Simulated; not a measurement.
Entries from a set of simulations; values are calculated unless marked as measured. Some values are withheld and marked by numbers in brackets.

## Stack of 1T-SnS2 under H-SiSi-Cl chair, shifted by a third of the diagonal in a perpendicular field

The cell holds 7 atoms: 2 S, 1 Sn, 1 Cl, 2 Si and 1 H. Cell: a = 3.768 Å, b = 3.768 Å, c = 28.290 Å, α = 90.0°, β = 90.0°, γ = 120.0°. Regions: layer 1: 1T-SnS2, 3 atoms (2 S and 1 Sn); layer 2: H-SiSi-Cl chair, 4 atoms (1 Cl, 2 Si and 1 H). Vacuum lies along c.

```yaml
method: plane-wave DFT, PBE-D3(BJ), built-in PAW (and 3 further levels or steps)
program: unnamed code
settings_of_one_run: cutoff 420 eV, 18×18×1 k-mesh, smearing width 0.05 eV, 2 layers
cost: 9 runs, 6.2 min in all on 4 threads of Arm Neoverse V2, shared host (the runs of this entry)
notes: The program’s warnings: xc potential rough in thin density. Semilocal functionals give gaps that are too small, and excitons are not included. The field series itself is without spin-orbit coupling.
gap_without_field: 0.505 eV
ionisation_energy_upper_face: 4.61 eV
electron_affinity_upper_face: 4.11 eV
step_between_the_vacuum_levels: [1]
equivalent_conductor_thickness_atoms_held: 9.55 Å
largest_split_over_2k_that_stays_linear_in_k_at_0p3_v_a: 0.132 eV Å
```

Q: Give the missing entries.

[1] step between the vacuum levels (1T-SnS2 under H-SiSi-Cl chair, AB): -1.23 eV. The two faces differ: the vacuum level above lies 1.23 eV lower than the one below.

[Logs are printed without paths, hosts, clocks, repeated set-up lines and the standing remarks that a program may print on its own settings, such as how far it seeks lower states.]

[Hosts, paths, dates, database ids (printed as entryN), source tags and the programs' standing remarks are cut or masked in the printed files.]

[Maps of the electrostatic potential energy from the program leave out the sawtooth potential of an applied field or a dipole correction, so their vacuum need not be flat; planar profiles and work functions include it.]
